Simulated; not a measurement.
# Simulated STM of Ru(0001)-(2x2)-Te, fcc site, part 2 of 3

Aim: Tersoff-Hamann images and vacuum spectra of Ru(0001)-(2x2)-Te, fcc site.

Plane-wave DFT, PBE, built-in PAW (the session's first sound run).

So far, work function, upper face (eV): step 2 (relaxation) 4.52.

### 3. Band densities for the images

This step: plane-wave DFT, PBE, built-in PAW; Tersoff-Hamann images.

In the Tersoff-Hamann model the current follows the density of the states between the Fermi level and the bias, at the tip's place. That density is a faint tail, so the mesh is dense, empty bands are added and converged tightly, and narrow windows give the spectrum.

Contents of input.yaml:

```yaml
crystal:
  lattice:
    - [5.4, 0.0, 0.0]
    - [2.7, 4.6765371804, 0.0]
    - [0.0, 0.0, 25.8561473571]
  atoms:
    - { symbol: Ru, position: [0.3333333333, 0.3333333333, 0.3287419383] }
    - { symbol: Ru, position: [0.3333333333, 0.8333333333, 0.3287419383] }
    - { symbol: Ru, position: [0.8333333333, 0.3333333333, 0.3287419383] }
    - { symbol: Ru, position: [0.8333333333, 0.8333333333, 0.3287419383] }
    - { symbol: Ru, position: [0.0, 0.0, 0.4114456749] }
    - { symbol: Ru, position: [0.0, 0.5, 0.4114456749] }
    - { symbol: Ru, position: [0.5, 0.0, 0.4114456749] }
    - { symbol: Ru, position: [0.5, 0.5, 0.4114456749] }
    - { symbol: Ru, position: [0.3337928578, 0.3337928578, 0.4951009468] }
    - { symbol: Ru, position: [0.3337928578, 0.8324142844, 0.4951009468] }
    - { symbol: Ru, position: [0.8324142844, 0.3337928578, 0.4951009468] }
    - { symbol: Ru, position: [0.8333333333, 0.8333333333, 0.4930469162] }
    - { symbol: Ru, position: [-0.0004780912, -0.0004780912, 0.5757338536] }
    - { symbol: Ru, position: [-0.0004780912, 0.5009561824, 0.5757338536] }
    - { symbol: Ru, position: [0.5009561824, -0.0004780912, 0.5757338536] }
    - { symbol: Ru, position: [0.5, 0.5, 0.575967426] }
    - { symbol: Te, position: [0.1666666667, 0.1666666667, 0.6585815601] }
kpoints:
  mp_grid: { grid: [12, 12, 1] }
hamiltonian:
  xc: pbe
scf:
  occupations: { method: fermi_dirac, width: 0.05 }
  convergence: { dr2_threshold: 1.0e-09 }
  n_extra_bands: 33
efield:
  axis: 3
  dipole_correction: true
  ramp_position: 0.97
  ramp_width: 0.06
output:
  band_densities:
    - { e_range: [-0.2, 0] }
    - { e_range: [-0.7, 0] }
    - { e_range: [-1.5, 0] }
    - { e_range: [0, 0.2] }
    - { e_range: [0, 0.7] }
    - { e_range: [0, 1.5] }
    - { e_range: [-2.0, -1.8] }
    - { e_range: [-1.8, -1.6] }
    - { e_range: [-1.6, -1.4] }
    - { e_range: [-1.4, -1.2] }
    - { e_range: [-1.2, -1.0] }
    - { e_range: [-1.0, -0.8] }
    - { e_range: [-0.8, -0.6] }
    - { e_range: [-0.6, -0.4] }
    - { e_range: [-0.4, -0.2] }
    - { e_range: [0.2, 0.4] }
    - { e_range: [0.4, 0.6] }
    - { e_range: [0.6, 0.8] }
    - { e_range: [0.8, 1.0] }
    - { e_range: [1.0, 1.2] }
    - { e_range: [1.2, 1.4] }
    - { e_range: [1.4, 1.6] }
    - { e_range: [1.6, 1.8] }
    - { e_range: [1.8, 2.0] }
  band_residual_tolerance: 0.0001
  dos: { projected: true, e_range: [-5, 4] }
  write_potential: true
  write_density: true
  volumetric_format: npy
```

Command:

```bash
> dft run input.yaml --threads 4 --pin off --max-ram 6144MiB --backend cpu --events-out ev --progress --plain --runs-dir out
```

Numbers of over 12 decimals in the logs are rounded to 6 here.

Output:

```text
[...]
Crystal: 17 atoms, lattice volume = 652.953 Å³
Basis set: ecut = 420 eV, 12657 PW (Γ)
Bands: 169, of which v1, the nominal top of the filled ones, is band 136 counted from 1 (135 counted from 0)
Symmetry: 6 space group operations
[...]
k-points: 19 of 144 (time reversal used)
[...]
SCF iter   1: F=—  HF=-101033.349679 eV  |F-HF|=—  |Δ(HF+E_count)|=         —  Δρ=1.47e-2  dr2=1.82e1  ethr=1.77e-3  p=0.172 e·Å  D=4.76e-2 V/Å  ΔV_dip=-1.23 eV  dr2_dipole=5.80e0  V_vac-E_F(+/−)=3.59/4.82 eV  ⟨swp⟩=7.5  Hψ=12857  notcnv=0  defer=114
[...]
SCF iter  12: F=-101032.974966 eV  HF=-101032.974966 eV  |F-HF|=6.40e-10  |Δ(HF+E_count)|=   3.06e-9  Δρ=1.76e-7  dr2=5.70e-10  ethr=1.00e-12  p=0.074 e·Å  D=2.04e-2 V/Å  ΔV_dip=-0.53 eV  dr2_dipole=1.88e-11  V_vac-E_F(+/−)=4.51/5.04 eV  ⟨swp⟩=18.6  Hψ=11961  notcnv=0
SCF 1 converged in 12 iterations: F = -101032.974966 eV  dr2 = 5.70e-10
[...]
NSCF: frozen V_eff on 19 k-points
efield: sawtooth ramp at fractional position 0.9700 (kept from the solve that this one continues, or follows in the run), width 0.0600; the density the first Hamiltonian is built on has a dipole p = 0.074 e·Å; the dipole correction subtracts the counter field D = 2.04e-2 V/Å, which shifts the + side's vacuum level by -0.53 eV against the − side's; the planar-averaged density in the ramp window peaks in size at 2.5e-6 e/Å³
[...]
SCF converged after 12 iterations
Free energy (F): -101032.974966 eV
[...]
Internal energy: -101032.814269 eV  (E = F + TS)
E sigma→0 (E₀):  -101032.894618 eV
Entropy (-TS):   -0.160697 eV (-9.453 meV/atom)
Fermi energy:    5.362968 eV
Dipole field:    D = 0.020435 V/Å  (p = 0.073740 e·Å, saw-weighted, corrected)
Work function:   Φ+ = 4.5107 eV   Φ− = 5.0390 eV
[...]
--- Band table (eV; the first three rows and the last of 19) ---
  k-point 0: bands = [... 132 lower, 5.7537, 5.7537, 6.1239, 6.2814, 6.2814, 6.4379, 6.5010, 6.5010, ... 29 higher]
  k-point 1: bands = [... 132 lower, 5.6976, 5.7354, 5.7722, 6.1908, 6.2796, 6.4621, 6.4705, 6.5217, ... 29 higher]
  k-point 2: bands = [... 132 lower, 5.4640, 5.5557, 5.6523, 5.8786, 5.9167, 6.1376, 6.2747, 6.3656, ... 29 higher]
  k-point 18: bands = [... 132 lower, 4.7387, 4.8738, 4.9105, 4.9863, 5.3367, 5.5093, 5.5280, 5.5826, ... 29 higher]
--- Band densities, each state counted as filled ---
  window                                       electrons  max residual (eV)  cut levels
  e_range: [-0.2, 0]                            3.152778             3.4e-6           0
  e_range: [-0.7, 0]                           12.458333             3.4e-6           0
  e_range: [-1.5, 0]                           28.333333             3.4e-6           0
  e_range: [0, 0.2]                             4.305556             1.8e-5           0
  e_range: [0, 0.7]                            13.027778             3.3e-5           0
  e_range: [0, 1.5]                            34.722222             3.3e-5           0
  e_range: [-2, -1.8]                           6.361111             1.7e-6           0
  e_range: [-1.8, -1.6]                         5.250000             1.5e-6           0
  e_range: [-1.6, -1.4]                         4.888889             1.4e-6           0
  e_range: [-1.4, -1.2]                         4.625000             1.5e-6           0
  e_range: [-1.2, -1]                           3.666667             1.3e-6           0
  e_range: [-1, -0.8]                           3.236111             1.2e-6           0
  e_range: [-0.8, -0.6]                         3.611111             1.3e-6           0
  e_range: [-0.6, -0.4]                         3.972222             1.3e-6           0
  e_range: [-0.4, -0.2]                         3.402778             1.5e-6           0
  e_range: [0.2, 0.4]                           3.416667             2.4e-5           0
  e_range: [0.4, 0.6]                           3.375000             3.3e-5           0
  e_range: [0.6, 0.8]                           3.944444             3.3e-5           0
  e_range: [0.8, 1]                             5.708333             3.1e-5           0
  e_range: [1, 1.2]                             5.277778             2.6e-5           0
  e_range: [1.2, 1.4]                           5.916667             1.7e-5           0
  e_range: [1.4, 1.6]                           5.388889             1.7e-5           0
  e_range: [1.6, 1.8]                           4.000000             6.9e-6           0
  e_range: [1.8, 2]                             1.055556             4.6e-6           0
```

It took 6.6 min on 4 threads of Arm Neoverse N1, shared host; peak memory 3.8 GiB; 26 min of CPU time.

The column dr2 measures how far the density is from self-consistency, as an energy; F and HF (Harris–Foulkes) agree once it is small.

This step gave:

```
energy at zero smearing        : -101032.8946 eV
work function, upper face      : 4.511 eV
work function, lower face      : 5.039 eV
dipole along the normal        : 0.07374 e·Å
decay constant at -0.2 V       : 1.200 Å⁻¹
decay constant at -0.7 V       : 1.247 Å⁻¹
decay constant at -1.5 V       : 1.294 Å⁻¹
decay constant at +0.2 V       : 1.199 Å⁻¹
decay constant at +0.7 V       : 1.163 Å⁻¹
decay constant at +1.5 V       : 1.078 Å⁻¹
step between the vacuum levels : -0.5284 eV
```

Tip height over the top atom over a1 and a2. Constant current at the density 9.442e-06 e/Å^3, sample bias +0.2 V.

Ten even steps from '_' (2.31 Å) to '@' (3.40 Å):
```
**####%%%%%%%%%%%%####**++--::....::--++
==++**####%%%%%%####**++==--::......::--
--==++****########****++==--::........::
::--====++++******++++====--::..........
::::----======++++======----::::........
::::::::::--------------::::::::::::::::
------::::::::::::::::::::::::----------
======--::::..............::::--======++
**++++====--::..________..::--====++++**
####****++==--::..______..::--==++****##
########**++==--::..____..::--==++**####
%%%%%%%%####**++--::..__..::--++**####%%
%%@@@@%%%%%%##**++--::....::--++**##%%%%
@@@@@@@@@@%%%%##**==--::..::--==**##%%%%
@@@@@@@@@@@@%%%%##++==--::::--==++##%%%%
@@@@@@@@@@@@@@%%##**++==::::::==++**##%%
%%@@@@@@@@@@@@%%%%##**==--::::--==**##%%
%%@@@@@@@@@@@@@@%%##**++==--::--==++**##
##%%@@@@@@@@@@@@%%####++==--::::--==++##
####%%%%@@@@@@%%%%####**==--::::::--==**
```
Columns: a1 from 0 to 0.95; rows upwards: a2 from 0 to 0.95.

Tip height over the top atom over a1 and a2. Constant current at the density 1.835e-04 e/Å^3, sample bias +1.5 V.

Ten even steps from '0' (2.33 Å) to '9' (3.34 Å):
```
67788888877653211235
46678888876643200023
34567777776543200002
23456666666543210001
12345556655543211001
22334445554443322222
33333334444333333333
44444333333333444445
66555433322333455566
77666544322234456667
88777655432234556777
88888766543334566788
99998876654334566788
99999887654333456788
99999988765433456788
99999998876543456788
99999999876543345678
89999999876543334567
88999999887643223467
78899999887643212346
```
Columns: a1 from 0 to 0.95; rows upwards: a2 from 0 to 0.95.

Tip height over the top atom over a1 and a2. Constant current at the density 2.469e-06 e/Å^3, sample bias +1.5 V.

Ten even steps from '_' (4.81 Å) to '@' (5.18 Å):
```
==++**##%%%%%%%%##**++==--::..____..::--
--==++**##########**++==--::..______..::
::--==++++********++++==--::..________..
..::--====++++++++++====--::..__________
....::----============----::....________
....::::------------------::::..........
::::::::::::------------::::::::::::::::
----------::::::::::::::::::------------
========------::::::::::::------========
++++++++====----::::::::::----====++++++
********++++==----::::::::----==++++****
##########**++==----::::::----==++**####
%%%%%%%%%%##**++==----::::----==++**##%%
%%@@@@@@%%%%##**++==----::----==++**##%%
@@@@@@@@@@@@%%##**++==--::::--==++**##%%
%%@@@@@@@@@@%%%%##++==----::----==++##%%
%%@@@@@@@@@@@@%%##**++==--::::--==++**##
##%%@@@@@@@@@@%%##**++==--::::::--==++**
**##%%@@@@@@@@%%##**++==--::....::--==++
++**##%%%%@@%%%%##**++==--::......::--==
```
Columns: a1 from 0 to 0.95; rows upwards: a2 from 0 to 0.95.

Tip height over the top atom over a1 and a2. Constant current at the density 8.933e-05 e/Å^3, sample bias -1.5 V.

Ten even steps from '0' (2.21 Å) to '9' (3.42 Å):
```
56788888876543211234
45677888776543210123
34566777766543210012
23445566655443210001
12234455554432211111
22222333333322222222
33222222222222223333
44432211111112234444
55544321000012344555
76665432100012345666
77776553210012355677
88887765321012356778
89988876532112356788
99999887653212356788
99999988754322345788
99999998765422245678
89999998876432234678
89999999876542224567
78999999876543223456
77889998877543212345
```
Columns: a1 from 0 to 0.95; rows upwards: a2 from 0 to 0.95.

Density over a1 and a2. Constant height 5 Å over the top atom, sample bias +0.7 V.

Ten even steps from '_' (2.90 × 1e-7 e/Å³) to '@' (7.32 × 1e-7 e/Å³):
```
--==++****####****++==--::..________..::
..::--==++++++++++==--::....__________..
....::----========----::....____________
__....::::----------::::....____________
____......::::::::::::......____________
______......................____________
........................................
............______________............::
--::::::......____________......::::::--
====----::::....__________....::::----==
++++++==----::....________....::----==++
********++==--::....______....::--==++**
########**++==--::....____....::--==++**
%%%%%%%%%%##++==--::....__....::--==++##
%%@@@@@@@@%%##++==--::........::--==++##
%%@@@@@@@@@@%%**++--::..........::--++**
##%%@@@@@@@@%%##**==--::........::--==**
**##%%@@@@@@%%##**++--::....__....::--++
++**##%%@@@@%%##**++==::....____....::==
==++**##%%%%%%##**++==--....______....--
```
Columns: a1 from 0 to 0.95; rows upwards: a2 from 0 to 0.95.

The local density of states 4 A over the top atom by energy, zero at the Fermi level; values in e/(Å³ eV):

```csv
energy (eV),mean over the cell,over Te (atom 17),over Ru (atom 13)
-1.90,5.2e-6,1.3e-5,5.9e-6
-1.70,2.3e-6,5.2e-6,2.7e-6
-1.50,2.3e-6,3.7e-6,2.9e-6
-1.30,4.8e-6,1.3e-5,5.6e-6
-1.10,6.8e-6,2.0e-5,8.0e-6
-0.90,4.4e-6,7.9e-6,5.0e-6
-0.70,4.3e-6,1.1e-5,5.0e-6
-0.50,4.5e-6,1.3e-5,5.2e-6
-0.30,5.3e-6,1.4e-5,6.2e-6
-0.10,2.2e-6,4.7e-6,2.6e-6
0.10,4.3e-6,9.7e-6,5.1e-6
0.30,8.7e-6,2.0e-5,9.9e-6
0.50,7.6e-6,1.4e-5,8.3e-6
0.70,4.7e-6,7.6e-6,5.3e-6
0.90,8.4e-6,8.2e-6,8.5e-6
1.10,1.8e-5,2.7e-5,1.9e-5
1.30,4.1e-5,8.1e-5,4.6e-5
1.50,3.2e-5,5.2e-5,3.5e-5
1.70,4.1e-5,6.9e-5,4.6e-5
1.90,2.3e-5,4.3e-5,2.5e-5
```

States from 0 to 1.5 eV. The planar mean of the window's density by height over the top atom:

```csv
height over the top atom (Å),planar mean of the window's density (e/Å³)
1.50,0.00429
1.75,0.00258
2.00,0.00153
2.25,9.1e-4
2.50,5.3e-4
2.75,3.1e-4
3.00,1.8e-4
3.25,1.1e-4
3.50,6.3e-5
3.75,3.7e-5
4.00,2.1e-5
4.25,1.2e-5
4.50,7.2e-6
4.75,4.2e-6
5.00,2.5e-6
5.25,1.4e-6
5.50,8.5e-7
5.75,5.0e-7
6.00,3.0e-7
6.25,1.7e-7
6.50,1.0e-7
6.75,6.1e-8
7.00,3.6e-8
```

Projected DOS per atom over height of the atomic layer and energy from the Fermi level. Layers: Ru4 Ru4 Ru4 Ru4 Te from below.

Values in states/eV, 22 rows by 5 columns, each cell a mean:
```
0.23 0.23 0.24 0.25 0.19
0.22 0.20 0.19 0.25 0.21
0.28 0.29 0.28 0.33 0.37
0.23 0.16 0.15 0.21 0.25
0.43 0.32 0.34 0.32 0.41
0.84 1.05 1.00 1.05 0.60
1.45 1.94 2.10 1.47 0.88
1.69 1.48 1.52 1.47 0.52
1.29 1.10 0.87 0.96 0.40
1.41 0.90 0.87 1.31 0.30
1.47 0.79 0.76 1.19 0.35
1.45 0.81 0.75 1.15 0.66
1.43 0.96 0.96 1.27 0.99
1.94 1.38 1.28 1.57 0.68
2.53 1.54 1.59 1.99 0.96
1.48 1.35 1.42 1.58 1.01
1.66 1.50 1.77 1.74 1.02
0.99 1.14 1.11 1.24 1.49
1.07 1.07 1.02 0.97 0.79
1.11 1.31 1.13 1.17 0.73
1.41 1.62 1.36 1.55 0.78
1.05 1.11 1.00 1.14 0.36
```
Columns: height of the atomic layer (Å) from 8.5 to 17.0; rows upwards: energy from the Fermi level (eV) from -4.97 to 3.92.

Band density in the ca plane at fractional y = 0.000, with atoms of Ru within 0.2 Å of it.

Ten steps, logarithmic in the rise over the least value, from '0' (0.00 × 1e-2 Å⁻³) to '9' (9.10 × 1e-2 Å⁻³), each cell a mean:
```
44334688874233223699974321100000000000000000
55543467754345433677764321000000000000000000
67764245433456532345553211000000000000000000
67764234333456632334443211000000000000000000
66654356644455533566664311000000000000000000
44434578764334323688975321100000000000000000
33334789984222212699964322110000000000000000
44334688874233213799863333221000000000000000
55543467754345423677753333321000000000000000
67764244433456643444432233321100000000000000
77764233333457753333321223321100000000000000
66653356543456533566642233321100000000000000
54433578764334324798863333321000000000000000
33334789984222213799853322211000000000000000
```
Columns run along c (16.0 Å, from fractional 0.31 to 0.93 of the cell), rows up along a (5.4 Å). Atoms in or near the plane, at fractional coordinates: Ru at (0.41, 0.00), Ru at (0.41, 0.50), Ru at (0.58, 0.00), Ru at (0.58, 0.50).

Band density in the ca plane at fractional y = 0.000, with atoms of Ru within 0.2 Å of it.

Values in Å⁻³, 8 rows by 16 columns, each cell a mean:
```
0.03 0.02 0.15 0.07 0.02 0.01 0.13 0.18 0.02 0.00 0.00 0.00 0.00 0.00 0.00 0.00
0.08 0.04 0.03 0.02 0.05 0.04 0.03 0.04 0.01 0.00 0.00 0.00 0.00 0.00 0.00 0.00
0.07 0.03 0.05 0.03 0.04 0.03 0.05 0.06 0.01 0.00 0.00 0.00 0.00 0.00 0.00 0.00
0.02 0.02 0.18 0.09 0.01 0.01 0.15 0.20 0.02 0.01 0.00 0.00 0.00 0.00 0.00 0.00
0.03 0.02 0.14 0.08 0.02 0.01 0.16 0.16 0.02 0.01 0.00 0.00 0.00 0.00 0.00 0.00
0.09 0.04 0.03 0.02 0.04 0.04 0.03 0.03 0.01 0.02 0.01 0.00 0.00 0.00 0.00 0.00
0.07 0.03 0.05 0.03 0.03 0.03 0.05 0.06 0.01 0.02 0.01 0.00 0.00 0.00 0.00 0.00
0.02 0.02 0.17 0.10 0.01 0.01 0.18 0.18 0.02 0.01 0.00 0.00 0.00 0.00 0.00 0.00
```
Columns run along c (16.0 Å, from fractional 0.31 to 0.93 of the cell), rows up along a (5.4 Å). Atoms in or near the plane, at fractional coordinates: Ru at (0.41, 0.00), Ru at (0.41, 0.50), Ru at (0.58, 0.00), Ru at (0.58, 0.50).

Band density in the ca plane at fractional y = 0.000, with atoms of Ru within 0.2 Å of it.

Ten steps, logarithmic in the rise over the least value, from '0' (0.00 Å⁻³) to '9' (0.78 Å⁻³), each cell a mean:
```
44334689875333334699975432210000000000000000
55544467754445544678764321100000000000000000
67654345543566654455543211000000000000000000
67764334433567643344443211000000000000000000
66654456644456544566654321000000000000000000
44444578864344444689875322110000000000000000
44334689875333334799975433221000000000000000
44434689875333334899864444332100000000000000
55544467754445434678754444432100000000000000
67654345543456643455533444443210000000000000
67764334433456643344432444443210000000000000
66654456654455544566643444443110000000000000
54444578864334334788864444432100000000000000
44334689875333334799875443321100000000000000
```
Columns run along c (16.0 Å, from fractional 0.31 to 0.93 of the cell), rows up along a (5.4 Å). Atoms in or near the plane, at fractional coordinates: Ru at (0.41, 0.00), Ru at (0.41, 0.50), Ru at (0.58, 0.00), Ru at (0.58, 0.50).

By hand: a state at energy E under a flat barrier decays with κ = 0.512 √(barrier in eV) Å⁻¹. For the window at +0.2 V the mean barrier is 4.51 − (+0.10) = 4.41 eV, so κ = 1.08 Å⁻¹ for states at the zone centre; the fit gives 1.20 Å⁻¹. It is larger, as for states with momentum along the surface, which decay faster.

Over the biases and setpoints the corrugation runs from 0.37 to 1.3 Å.

(Part 2 of 3 ends here.)

[Logs are printed without paths, hosts, clocks, repeated set-up lines and the standing remarks that a program may print on its own settings, such as how far it seeks lower states.]

[Hosts, paths, dates, database ids (printed as entryN), source tags and the programs' standing remarks are cut or masked in the printed files.]
